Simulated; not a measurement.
# What other settings do to the phonons of LiF (model cell, started as zinc blende), part 2 of 2

Wanted: the effect of changed and faulty phonon settings on LiF (model cell, started as zinc blende).

DFT PBEsol, scalar-relativistic, plane waves, PAW.

So far, highest frequency on the path or at a solved wavevector (cm⁻¹): step 3 (response at finite wavevector) 657.

The structure was built from a prototype and need not be the compound's stable phase.

**5. Test: spin polarisation on**

The change under test: spin polarisation on. A non-magnetic cell should fall back to the same result. Against the base run the input also has no typed dielectric and Born tensors, no q mesh and Gaussian smearing of 0.05 eV.

input.yaml reads:

```yaml
crystal:
  lattice:
    - [0.0, 2.1556418767, 2.1556418767]
    - [2.1556418767, 0.0, 2.1556418767]
    - [2.1556418767, 2.1556418767, 0.0]
  atoms:
    - { symbol: Li, position: [0.0, 0.0, 0.0], spin: 1.0 }
    - { symbol: F, position: [0.25, 0.25, 0.25] }
kpoints:
  mp_grid: { grid: [8, 8, 8] }
hamiltonian:
  xc: pbesol
scf:
  occupations: { method: gaussian, width: 0.05 }
output:
  eigenvalues: true
  populations: true
magnetization:
  spin_polarized: true
phonons:
  method: dfpt
```

Started as:

```bash
> dft run input.yaml --threads 4 --pin off --max-ram 7168MiB --backend cpu --events-out ev --progress --plain --runs-dir out
```

Numbers of over 12 decimals in the logs are rounded to 6 here.

The program printed:

```text
zone centre: on kpoints.mp_grid the ground state, and the responses unless they are solved on pairs of k-points, stand on 59 of the mesh's 512 k-points, reduced under 8 symmetry operations, with k and −k counted as one. Each operation leaves every solved displacement unchanged or reverses it
[...]
Crystal: 2 atoms, lattice volume = 20.034 Å³
Basis set: ecut = 420 eV, 387 PW (Γ), exchange–correlation on 48×48×48 points (8 copies of the dense FFT grid, shifted against one another)
Bands: 10, of which v1, the nominal top of the filled ones, is band 5 counted from 1 (4 counted from 0)
Symmetry: 24 space group operations
[...]
k-points: 29 of 512 (time reversal used)
[...]
Starting moments: Σ|m| = 1 μB on 1 of 2 sites
[...]
SCF 1 converged in 13 iterations: F = -1006.491067 eV  dr2 = 8.93e-13
[...]
Bands: 9, of which v1, the nominal top of the filled ones, is band 5 counted from 1 (4 counted from 0)
k-points: 59 of 512 (irreducible under 8 space group operations, time reversal used)
[...]
Stability of the state it starts from, as read at its close in the collinear treatment: not read negative (Ritz values of 1 − χ₀K, real part plus size of imaginary part, from 0.73 to 0.80, by its mixing steps under the symmetry group of the SCF that read it); its run was given moments
iter 1 solved again at ethr=6.59e-8 eV; its pass at ethr=3.10e-3 eV (dr2=6.59e-6 eV) is discarded
SCF iter   1: F=—  HF=-1006.491066 eV  |F-HF|=—  |Δ(HF+E_count)|=         —  Δρ=1.26e-7 (↑1.26e-7 ↓1.26e-7)  dr2=6.12e-12  dr2_m=0.00e0  M=0.000 μB ∫|m|=0.000 μB  β_m=0.30  ethr=6.59e-8  ⟨swp⟩=2.2  Hψ=4649  notcnv=0
eigensolver tolerance schedule: the retry pair's looser diagonalisation over-reported the residual by 1077497.04 of it (diagonalisation noise at an unbounded share of the residual, at the tolerance the schedule requests for it); recorded, not acted on — ethr = c·dr2/N_el stays at c = 1.0e-1
[...]
SCF iter   2: F=—  HF=-1006.491067 eV  |F-HF|=—  |Δ(HF+E_count)|=   1.07e-6  Δρ=1.35e-7 (↑1.35e-7 ↓1.35e-7)  dr2=7.92e-12  dr2_m=0.00e0  M=0.000 μB ∫|m|=0.000 μB  β_m=0.30  ethr=1.00e-12  ⟨swp⟩=6.0  Hψ=2690  notcnv=0
SCF iter   3: F=-1006.491067 eV  HF=-1006.491067 eV  |F-HF|=2.05e-12  |Δ(HF+E_count)|=  1.36e-12  Δρ=8.30e-8 (↑8.30e-8 ↓8.30e-8)  dr2=2.90e-12  dr2_m=0.00e0  M=0.000 μB ∫|m|=0.000 μB  ethr=1.00e-12  ⟨swp⟩=3.0  Hψ=1704  notcnv=0
SCF 2 converged in 3 iterations: F = -1006.491067 eV  dr2 = 2.90e-12
[...]
SCF converged after 3 iterations
Magnetization: 0.0000 μB (5.0000 up, 5.0000 down)
Absolute magnetization: 0.0000 μB (∫|ρ↑−ρ↓|)
[...]
Per-site moments (μB) at R_I (Å): [(0.0, 0.770072), (0.0, 0.770072)]
Free energy (F): -1006.491067 eV
[...]
Internal energy: -1006.491067 eV  (E = F + TS)
E sigma→0 (E₀):  -1006.491067 eV
Fermi energy:    2.801211 eV
[...]
--- Band table (eV; the first three rows and the last of 118) ---
[...]
ASR residual: 8.953e-5 → 0.000e0 eV/Å²; symmetrization residual: 1.370e-6 eV/Å²
  ASR residual per site (eV/Å²): 6.26e-6 8.95e-5
  Γ frequencies (cm⁻¹): 0.00 0.00 0.00 430.90 430.90 430.90
  non-analytic LO–TO correction: not included (Born effective charges unavailable; polar crystals: no LO–TO splitting at Γ)
--- Löwdin populations: 2 sites ---
  site symbol       q [e]    m [muB]
     0     Li      2.2048     0.0000
     1      F      7.7352     0.0000
  spilling = 0.006002 (of n_electrons = 10.000000)
```

Elapsed: 6.8 s, on 4 threads of Arm Neoverse N1, shared host; peak memory 0.32 GiB.

This step gave:

```
gap by spin                          : 7.675, 7.675 eV
sum-rule residual before enforcement : 8.95e-5 eV/Å²
```

Without the LO-TO term. Patterns of degenerate modes are one choice out of their space. The modes at Γ (shares of kinetic energy by element, %):

```csv
mode,frequency (cm⁻¹),symmetry,Li %,F %
1,0.0,acoustic,27,73
2,0.0,acoustic,27,73
3,0.0,acoustic,27,73
4,430.9,T2,73,27
5,430.9,T2,73,27
6,430.9,T2,73,27
```

With spin polarisation on the modes at Γ move by less than 0.1 cm⁻¹.

**6. Test: Methfessel-Paxton smearing 0.05 eV**

The change under test: Methfessel-Paxton smearing 0.05 eV. Smearing changes how the states near the Fermi level or the gap screen a displacement. Against the base run the input also has a 2×2×2 q mesh and no typed dielectric and Born tensors.

input.yaml reads:

```yaml
crystal:
  lattice:
    - [0.0, 2.1556418767, 2.1556418767]
    - [2.1556418767, 0.0, 2.1556418767]
    - [2.1556418767, 2.1556418767, 0.0]
  atoms:
    - { symbol: Li, position: [0.0, 0.0, 0.0] }
    - { symbol: F, position: [0.25, 0.25, 0.25] }
kpoints:
  mp_grid: { grid: [8, 8, 8] }
hamiltonian:
  xc: pbesol
scf:
  occupations: { method: methfessel_paxton, width: 0.05 }
output:
  eigenvalues: true
phonons:
  method: dfpt
  qmesh: [2, 2, 2]
  temperatures: { t_max: 1000, t_step: 50 }
  qpath:
    path:
      - [[0.0, 0.0, 0.0], [-0.5, -0.5, 0.0], [-0.375, -0.375, 0.25]]
      - [[-0.375, 0.0, 0.375], [0.0, 0.0, 0.0], [0.0, 0.0, 0.5], [-0.5, -0.25, 0.25], [-0.5, -0.5, 0.0]]
    npoints: 10
```

The program printed:

```text
[...]
Crystal: 2 atoms, lattice volume = 20.034 Å³
Basis set: ecut = 420 eV, 387 PW (Γ), exchange–correlation on 48×48×48 points (8 copies of the dense FFT grid, shifted against one another)
Bands: 9, of which v1, the nominal top of the filled ones, is band 5 counted from 1 (4 counted from 0)
Symmetry: 24 space group operations
k-points: 29 of 512 (time reversal used)
[...]
SCF iter   1: F=—  HF=-1006.497675 eV  |F-HF|=—  |Δ(HF+E_count)|=         —  Δρ=1.28e-2  dr2=1.99e-2  ethr=1.77e-3  ⟨swp⟩=5.4  Hψ=1614  notcnv=0
[...]
SCF iter   7: F=-1006.491067 eV  HF=-1006.491067 eV  |F-HF|=2.27e-13  |Δ(HF+E_count)|=  1.07e-10  S|Δr|=    0.00e0  Δρ=3.60e-8  dr2=1.29e-13  ethr=1.00e-12  ⟨swp⟩=4.9  Hψ=867  notcnv=0
SCF 1 converged in 7 iterations: F = -1006.491067 eV  dr2 = 1.29e-13
[...]
SCF iter   3: F=-1006.491067 eV  HF=-1006.491067 eV  |F-HF|=6.82e-13  |Δ(HF+E_count)|=  2.96e-12  S|Δr|=    0.00e0  Δρ=1.39e-7  dr2=1.93e-12  ethr=1.00e-12  ⟨swp⟩=1.0  Hψ=638  notcnv=0
SCF 2 converged in 3 iterations: F = -1006.491067 eV  dr2 = 1.93e-12
k-points: 95 of 512 (irreducible under 4 space group operations, time reversal used)
[...]
SCF iter   3: F=-1006.491067 eV  HF=-1006.491067 eV  |F-HF|=5.68e-13  |Δ(HF+E_count)|=  3.64e-12  Δρ=1.08e-7  dr2=1.30e-12  ethr=1.00e-12  ⟨swp⟩=1.0  Hψ=2090  notcnv=0
SCF 3 converged in 3 iterations: F = -1006.491067 eV  dr2 = 1.30e-12
[...]
SCF converged after 7 iterations
Stability not checked: this state was not tested for a lower state beside it, because cold or Methfessel-Paxton smearing, or corrected tetrahedra, fill the levels in a way that the test cannot read (fill_not_monotonic; see scf.lower_state_search)
Free energy (F): -1006.491067 eV
[...]
Internal energy: -1006.491067 eV  (E = F + TS)
E sigma→0 (E₀):  -1006.491067 eV
Fermi energy:    2.801213 eV
Step filling:    the computed levels leave a gap of 7.6747 eV = 153.5 smearing widths at the electron count; against every level under it full and every level over it empty, smearing changes F+E_penalty+E_count by +0.00e0 meV and its σ→0 estimate by +0.00e0 meV
[...]
--- Band table (eV; the first three rows and the last of 29) ---
[...]
ASR residual: 1.343e-5 → 0.000e0 eV/Å²; symmetrization residual: 8.892e-7 eV/Å²
  ASR residual per site (eV/Å²): 1.34e-5 1.31e-5
  Γ frequencies (cm⁻¹): 0.00 0.00 0.00 430.90 430.90 430.90
  Unit cell's response to a homogeneous field, on a k mesh of 8×8×8: 1 representative field direction (Σ response iterations 6)
  ε∞ (high-frequency dielectric tensor):
        1.904296     0.000000     0.000000
       -0.000000     1.904296    -0.000000
        0.000000    -0.000000     1.904296
  ε⁰ (static dielectric tensor): not given — the deck does not say what the cell's rigid motions are, and on a molecule in a box or a wire the rigid rotations would enter the sum over the modes at Γ. For a crystal or a slab, whose only rigid motions are the translations, set phonons.rigid_motions: translations.
  Born effective charges Z* (e; rows j = field, columns β = displacement):
    site 0:
         0.98416   -0.00000    0.00000
         0.00000    0.98416   -0.00000
         0.00000   -0.00000    0.98416
    site 1:
        -0.98416    0.00000   -0.00000
        -0.00000   -0.98416    0.00000
         0.00000    0.00000   -0.98416
  Z* charge neutrality: 1.391e-5 e pre-enforcement
[...]
optical modes at Γ without the LO–TO term, one row a degenerate level:
      ω (cm⁻¹)  modes    IR ((D/Å)²/amu)
        430.90      3            13.1881
  optical modes at Γ + LO–TO along q̂ = [1.0000, 0.0000, 0.0000]:
      ω (cm⁻¹)  modes    IR ((D/Å)²/amu)
        430.90      2             8.7921
        656.85      1             4.3960
  optical modes at Γ + LO–TO along q̂ = [0.0000, 1.0000, 0.0000]:
      ω (cm⁻¹)  modes    IR ((D/Å)²/amu)
        430.90      2             8.7921
        656.85      1             4.3960
  optical modes at Γ + LO–TO along q̂ = [0.0000, 0.0000, 1.0000]:
      ω (cm⁻¹)  modes    IR ((D/Å)²/amu)
        430.90      2             8.7921
        656.85      1             4.3960
--- Phonons (arbitrary-q DFPT): 3 irreducible q on the 2×2×2 mesh ---
[...]
interpolated dispersion: 63 rows × 6 modes
[...]
```

Elapsed: 15 s, on 4 threads; peak memory 0.41 GiB.

This step gave:

```
sum-rule residual before enforcement                    : 1.34e-5 eV/Å²
miss of the charge sum rule                             : 1.39e-5 e
highest frequency on the path or at a solved wavevector : 656.8 cm⁻¹
mean frequency                                          : 345.7 cm⁻¹
lowest mode on the q mesh (acoustic modes at Γ apart)   : 121.0 cm⁻¹
```

Frequencies (cm⁻¹) solved at each irreducible wavevector; negative means imaginary. Frequencies by wavevector, by row:

```csv
q in reciprocal lattice units,star,mode 1,mode 2,mode 3,mode 4,mode 5,mode 6
0 0 0,1,0,0,0,430.9,430.9,430.9
0 0 -0.5,4,121,121,347.9,432.8,432.8,562.7
0 -0.5 -0.5,3,206.3,206.3,334,440.1,440.1,552.6
```

Without the LO-TO term. Patterns of degenerate modes are one choice out of their space. The modes at Γ (shares of kinetic energy by element, %):

```csv
mode,frequency (cm⁻¹),symmetry,Li %,F %
1,0.0,acoustic,27,73
2,0.0,acoustic,27,73
3,0.0,acoustic,27,73
4,430.9,T2,73,27
5,430.9,T2,73,27
6,430.9,T2,73,27
```

With Methfessel-Paxton smearing 0.05 eV the modes at Γ move by less than 0.1 cm⁻¹. The gap is many times the width, so the smearing changes the occupations by next to nothing.

**7. What came out**

```
highest optical mode at the zone centre (no LO-TO term), base                               : 431 cm⁻¹
lowest optical zone-centre mode, base                                                       : 431 cm⁻¹
highest optical mode at the zone centre (no LO-TO term), spin polarisation on               : 431 cm⁻¹
lowest optical zone-centre mode, spin polarisation on                                       : 431 cm⁻¹
highest optical mode at the zone centre (no LO-TO term), Methfessel-Paxton smearing 0.05 eV : 431 cm⁻¹
lowest optical zone-centre mode, Methfessel-Paxton smearing 0.05 eV                         : 431 cm⁻¹
```

**Reading.** With a key typed from memory the run was refused at the start: a misspelt key. With spin polarisation on the modes at Γ move by less than 0.1 cm⁻¹. With Methfessel-Paxton smearing 0.05 eV the modes at Γ move by less than 0.1 cm⁻¹. The gap is many times the width, so the smearing changes the occupations by next to nothing. The program warns that the interpolation holds no quadrupole term, so branches close to Γ can be off in this crystal. The starting cell was built on a prototype and not taken from a measurement, so the phase need not exist. These are harmonic frequencies at zero temperature: anharmonic shifts, linewidths and thermal expansion are left out.

[Logs are printed without paths, hosts, clocks, repeated set-up lines and the standing remarks that a program may print on its own settings, such as how far it seeks lower states.]

[Hosts, paths, dates, database ids (printed as entryN), source tags and the programs' standing remarks are cut or masked in the printed files.]
